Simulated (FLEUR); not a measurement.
# Os/1 ML Co on Os(0001), fcc site, 2 substrate layers: which magnetic order is lowest

Aim: find out whether Os/1 ML Co on Os(0001), fcc site, 2 substrate layers carries moments, and which collinear order costs least.

Main program and level: FLEUR MaX-R8.1; PBE; all-electron FLAPW film, Dirac cores, scalar-relativistic bands.

## 1. Starting point

The cell holds 4 atoms: 3 Os and 1 Co. Cell: a = 2.734 Å, b = 2.734 Å, c = 20.335 Å, α = 90.0°, β = 90.0°, γ = 120.0°. Pseudomorphic film on a typed substrate lattice, hard-sphere layer spacings, unrelaxed. Vacuum lies along c.

## 2. Run 1 (ferro +)

The parallel start comes first: it shows whether parallel moments hold.

inpgen writes inp.xml from crystal.txt; cutoffs, mixing, functional, smearing and local orbitals are then set in the file. The k list default-1 (kpts.xml, not shown) is a Γ-centred 12×12×1 mesh; where the ranks do not divide the number of points, some are split in two of half the weight.

Input file inp.xml:

```
<?xml version="1.0" encoding="UTF-8" standalone="no"?>
<fleurInput fleurInputVersion="0.39">
   <comment>
      CoOs3
   </comment>
   <calculationSetup>
      <cutoffs Kmax="3.6" Gmax="10.8" GmaxXC="10.8" numbands="0"/>
      <scfLoop itmax="120" minDistance="0.00002" maxIterBroyd="25" imix="Anderson" alpha="0.03" precondParam="0.0" spinf="2.0" sdNocoIR="T"/>
      <coreElectrons ctail="T" frcor="F" kcrel="0" coretail_lmax="0"/>
      <xcFunctional name="pbe" relativisticCorrections="F"/>
      <magnetism jspins="2"/>
      <soc l_soc="F" theta="0.0" phi="0.0" spav="F"/>
      <expertModes spex="0" secvar="F"/>
      <geometryOptimization l_f="F" forcealpha="1.0" forcemix="BFGS" epsdisp="0.00001" epsforce="0.00001"/>
      <ldaU l_linMix="F" mixParam="0.05" spinf="1.0"/>
   </calculationSetup>
   <cell>
      <bzIntegration valenceElectrons="59.0" mode="hist" fermiSmearingEnergy="0.00183747">
         <kPointListSelection listName="default-1"/>
         <xi:include xmlns:xi="http://www.w3.org/2001/XInclude" href="kpts.xml"> </xi:include>
      </bzIntegration>
      <xi:include xmlns:xi="http://www.w3.org/2001/XInclude" href="sym.xml"> </xi:include>
      <filmLattice scale="1.0" dVac="17.47" dTilda="19.97">
         <bravaisMatrixFilm>
            <row-1>    5.1667001356448914     0.0000000143052268</row-1>
            <row-2>   -2.5833500802096001     4.4744935640505812</row-2>
         </bravaisMatrixFilm>
         <vacuumEnergyParameters vacuum="1" spinUp="-.25" spinDown="-.25"/>
         <vacuumEnergyParameters vacuum="2" spinUp="-.25" spinDown="-.25"/>
      </filmLattice>
   </cell>
   <atomSpecies>
      <species name="Osmium (Os)" element="Os" atomicNumber="76">
         <mtSphere radius="2.35" gridPoints="777" logIncrement="0.017"/>
         <atomicCutoffs lmax="10" lnonsphr="8"/>
         <electronConfig flipSpins="F">
            <coreConfig>(1s1/2) (2s1/2) (2p1/2) (2p3/2) (3s1/2) (3p1/2) (3p3/2) (4s1/2) (3d3/2) (3d5/2) (4p1/2) (4p3/2) (5s1/2) (4d3/2) (4d5/2) (4f5/2) (4f7/2)</coreConfig>
            <valenceConfig>(5p1/2) (5p3/2) (6s1/2) (5d3/2) (5d5/2)</valenceConfig>
            <stateOccupation state="(5d3/2)" spinUp="1.200000" spinDown="1.200000"/>
            <stateOccupation state="(5d5/2)" spinUp="1.800000" spinDown="1.800000"/>
         </electronConfig>
         <energyParameters s="6" p="6" d="5" f="5"/>
         <lo type="SCLO" l="1" n="5" eDeriv="0"/>
      </species>
      <species name="Cobalt (Co2.000" element="Co" atomicNumber="27">
         <mtSphere radius="2.35" gridPoints="777" logIncrement="0.016"/>
         <atomicCutoffs lmax="10" lnonsphr="8"/>
         <electronConfig flipSpins="F">
            <coreConfig>(1s1/2) (2s1/2) (2p1/2) (2p3/2)</coreConfig>
            <valenceConfig>(3s1/2) (3p1/2) (3p3/2) (4s1/2) (3d3/2) (3d5/2)</valenceConfig>
            <stateOccupation state="(3d3/2)" spinUp="1.5" spinDown="1.3"/>
            <stateOccupation state="(3d5/2)" spinUp="3.0" spinDown="1.2"/>
         </electronConfig>
         <energyParameters s="4" p="4" d="3" f="4"/>
         <lo type="SCLO" l="0" n="3" eDeriv="0"/>
         <lo type="SCLO" l="1" n="3" eDeriv="0"/>
      </species>
   </atomSpecies>
   <atomGroups>
      <atomGroup species="Osmium (Os)">
         <filmPos label="                   1">.0000000000 .0000000000 -5.9853690091</filmPos>
         <force calculate="T" relaxXYZ="TTT"/>
      </atomGroup>
      <atomGroup species="Osmium (Os)">
         <filmPos label="                   2">-1.000/3.000 1.000/3.000 -1.9038207639</filmPos>
         <force calculate="T" relaxXYZ="TTT"/>
      </atomGroup>
      <atomGroup species="Cobalt (Co2.000">
         <filmPos label="                   3">1.000/3.000 -1.000/3.000 2.0407741226</filmPos>
         <force calculate="T" relaxXYZ="TTT"/>
      </atomGroup>
      <atomGroup species="Osmium (Os)">
         <filmPos label="                   4">.0000000000 .0000000000 5.9853690091</filmPos>
         <force calculate="T" relaxXYZ="TTT"/>
      </atomGroup>
   </atomGroups>
   <output dos="F" band="F" slice="F">
      <bandDOS minEnergy="-.5*Htr" maxEnergy="0.5*Htr" sigma="0.015" storeEVData="T"/>
      <plotting iplot="0" polar="F">
         <plot TwoD="T" vec1="  1.0  0.0  0.0" vec2="  0.0  1.0  0.0" vec3="  0.0  0.0  1.0" zero="  0.0  0.0 -0.5" file="plot"/>
      </plotting>
      <moessbauerParams electricFieldGradient="F" isomerShift="F" coreHyperfine="F" valenceHyperfine="F"/>
   </output>
</fleurInput>
```

Input file crystal.txt:

```
CoOs3
&input film=T cartesian=F /
2.73409996739  0.00000000757  0.00000000000
-1.36704999025  2.36780002446  0.00000000000
0.00000000000  0.00000000000  1.00000000000
1.8897261246
1.0 1.0 1.0

4
76 0.00000000000  0.00000000000  -5.98536900914
76 0.66666666667  0.33333333333  -1.90382076392
27 0.33333333333  0.66666666667  2.04077412261 : 2.000
76 0.00000000000  0.00000000000  5.98536900914

&kpt div1=12 div2=12 div3=1 gamma=T /
```

Run with:

```console
> OMP_NUM_THREADS=1 inpgen -f crystal.txt > inpgen.log  # inp.xml is then edited as shown
> OMP_NUM_THREADS=1 mpirun -n 4 fleur_MPI > fleur.log
```

What it wrote:

```text
Welcome to FLEUR        (www.flapw.de)
      MaX-Release 8.1          (www.max-centre.eu)

 ========== k-point set info ==========
 Selected k-point list: default-1
 k-point list type: mesh
 0 x 0 x 0
 Number of k points: 20

 ------------Calculation Setup---------------------------
 Number of MPI-tasks      :            4
 Number of PE/node        :            4
 Number of OMP-threads    :            1
 k-points in parallel     :            4
 pe's per k-point         :            1
 No of k-point loops      :            5
 Eigenvalue solver        :       lapack
 Number of basis functions:          405
 Approximate size of matrices (H+S) per k-point:         0.005 GB
 --------------------------------------------------------
 Iteration:     1   Distance:      31.92285017 me/bohr^3
 Iteration:     2   Distance:      15.57001127 me/bohr^3
 Iteration:     3   Distance:      13.58692683 me/bohr^3
 Iteration:     4   Distance:      14.01508114 me/bohr^3
 Iteration:     5   Distance:      10.28934647 me/bohr^3
 Iteration:     6   Distance:       7.72483652 me/bohr^3
 Iteration:     7   Distance:       6.79316964 me/bohr^3
 Iteration:     8   Distance:       4.43448774 me/bohr^3
 Iteration:     9   Distance:       3.32556971 me/bohr^3
 Iteration:    10   Distance:       2.74860867 me/bohr^3
[... 26 iterations left out ...]
 Iteration:    37   Distance:       0.00147460 me/bohr^3
 Iteration:    38   Distance:       0.00125211 me/bohr^3
 Iteration:    39   Distance:       0.00049810 me/bohr^3
 Iteration:    40   Distance:       0.00027759 me/bohr^3
 Iteration:    41   Distance:       0.00021223 me/bohr^3
 Iteration:    42   Distance:       0.00007078 me/bohr^3
 Iteration:    43   Distance:       0.00003430 me/bohr^3
 Iteration:    44   Distance:       0.00004604 me/bohr^3
 Iteration:    45   Distance:       0.00002365 me/bohr^3
 Iteration:    46   Distance:       0.00000754 me/bohr^3

 ********************************************************************
 Run finished successfully
 Stop message:
   all done
 ********************************************************************

--- out.xml (last complete iteration) ---
<iteration numberForCurrentRun="   46" overallNumber="   46">
         [... left out ...]
         <bandgap value="0.0003106285" units="eV"/>
         <sumValenceSingleParticleEnergies value="-65.8288418546" units="Htr"/>
         <FermiEnergy value="-0.2030697539" units="Htr"/>
         <valenceDensity>
            <mtCharges spin="1">
               <mtCharge atomType="1" total="5.7924497" s="0.1983085" p="3.1077052" d="2.4608387" f="0.0202849"/>
               <mtCharge atomType="2" total="5.8497080" s="0.1991122" p="3.1364286" d="2.4807227" f="0.0268269"/>
               <mtCharge atomType="3" total="8.7448480" s="1.2112224" p="3.2197617" d="4.2917005" f="0.0170615"/>
               <mtCharge atomType="4" total="5.8529746" s="0.2048082" p="3.0920845" d="2.5346311" f="0.0172405"/>
            </mtCharges>
            <mtCharges spin="2">
               <mtCharge atomType="1" total="5.8883340" s="0.2008079" p="3.1094547" d="2.5517700" f="0.0209238"/>
               <mtCharge atomType="2" total="5.9062543" s="0.2008891" p="3.1397287" d="2.5311668" f="0.0278341"/>
               <mtCharge atomType="3" total="7.3785517" s="1.2076713" p="3.2261277" d="2.9224779" f="0.0169732"/>
               <mtCharge atomType="4" total="5.7581225" s="0.2025720" p="3.0948643" d="2.4397926" f="0.0167540"/>
            </mtCharges>
            <spinDependentCharge spin="1" total="30.1320366" interstitial="3.7207237" mtSpheres="26.2399804" vacuum1="0.0902430" vacuum2="0.0810895"/>
            <spinDependentCharge spin="2" total="28.8679638" interstitial="3.7724369" mtSpheres="24.9312625" vacuum1="0.0786896" vacuum2="0.0855749"/>
            <totalCharge value="59.0000004083"/>
         </valenceDensity>
         [... left out ...]
         <allElectronCharges>
            <spinDependentCharge spin="1" total="128.1320365" interstitial="3.7295833" mtSpheres="124.2310871" vacuum1="0.0902596" vacuum2="0.0811065"/>
            <spinDependentCharge spin="2" total="126.8679638" interstitial="3.7813042" mtSpheres="122.9223615" vacuum1="0.0787061" vacuum2="0.0855920"/>
            <totalCharge value="255.0000003558"/>
         </allElectronCharges>
         <magneticMomentsInMTSpheres units="muBohr">
            <globalMagMoment atomType="1" vec="0.00000   0.00000  -0.09588"/>
            <localMagMoment atomType="1" vec="0.00000   0.00000  -0.09588"/>
            <globalMagMoment atomType="2" vec="0.00000   0.00000  -0.05654"/>
            <localMagMoment atomType="2" vec="0.00000   0.00000  -0.05654"/>
            <globalMagMoment atomType="3" vec="0.00000   0.00000   1.36630"/>
            <localMagMoment atomType="3" vec="0.00000   0.00000   1.36630"/>
            <globalMagMoment atomType="4" vec="0.00000   0.00000   0.09485"/>
            <localMagMoment atomType="4" vec="0.00000   0.00000   0.09485"/>
         </magneticMomentsInMTSpheres>
         <moessbauerParams unitsHFF="kG" unitsIS="e/bohr^3" unitsEFG="Htr/bohr^2">
         </moessbauerParams>
         <totalEnergy value="   -53239.3021229296" units="Htr">
            <sumOfEigenvalues value="   -32750.6581099917">
               <coreElectrons value="-32684.8292681371"/>
               <valenceElectrons value="-65.8288418546"/>
            </sumOfEigenvalues>
            <densityCoulombPotentialIntegral value="-91611.9977189026"/>
            <densityEffectivePotentialIntegral value="-93028.5709388387"/>
            <chargeDenXCDenIntegral value="-1083.0203653995"/>
            <FockExchangeEnergyValence value="0.0000000000"/>
            <FockExchangeEnergyCore value="0.0000000000"/>
            <atomTypeDependentContributions atomType="1">
               <electronNucleiInteractionDifferentMTs value="21626.7285083167"/>
               <MadelungTerm value="-25.7457037855"/>
            </atomTypeDependentContributions>
            <atomTypeDependentContributions atomType="2">
               <electronNucleiInteractionDifferentMTs value="21628.1087870825"/>
               <MadelungTerm value="-24.0208834293"/>
            </atomTypeDependentContributions>
            <atomTypeDependentContributions atomType="3">
               <electronNucleiInteractionDifferentMTs value="1668.6364732560"/>
               <MadelungTerm value="-2.2688267978"/>
            </atomTypeDependentContributions>
            <atomTypeDependentContributions atomType="4">
               <electronNucleiInteractionDifferentMTs value="21625.2753412769"/>
               <MadelungTerm value="-27.4112029811"/>
            </atomTypeDependentContributions>
            <tkbTimesEntropy value="0.0017700816"/>
            <freeEnergy value="-53239.3038930113"/>
            <extrapolationTo0K value="-53239.3030079705"/>
         </totalEnergy>
         <densityConvergence units="me/bohr^3">
            <chargeDensity spin="1" distance="0.0000022738"/>
            <chargeDensity spin="2" distance="0.0000063766"/>
            <overallChargeDensity distance="0.0000059043"/>
            <spinDensity distance="0.0000075367"/>
         </densityConvergence>
      </iteration>
```

The job ended after 2.3 min (4 MPI ranks of Intel Xeon Platinum 8259CL at 2.50GHz (Skylake/Cascade Lake), shared host; peak memory 0.51 GiB).

Spin moment in the muffin-tin sphere by atom:

```
atom  spin moment in the muffin-tin sphere (μB)
 Os1                                      -0.10
 Os2                                      -0.06
 Co3                                       1.37
 Os4                                       0.09
```

This step gave:

* free energy: -1448715.2617 eV
* program's band gap on this mesh (in a metal only a level spacing): 3.11e-4 eV
* magnetization: 1.264 μB
* final state: ferromagnetic, with opposed induced moments

After 46 cycles the largest moment stands at 1.37 μB.

(Continued in part 2 of 3.)

[Logs and program files are shortened in this print: banners, set-up blocks, solver, clock and traceback lines can be left out without a mark of their own.]

[Logs are printed without paths, hosts, clocks, repeated set-up lines and the standing remarks that a program may print on its own settings, such as how far it seeks lower states.]

[Hosts, paths, dates, database ids (printed as entryN), source tags and the programs' standing remarks are cut or masked in the printed files.]

[Where a cell is said to come from a database of computed structures, the database is the Materials Project.]
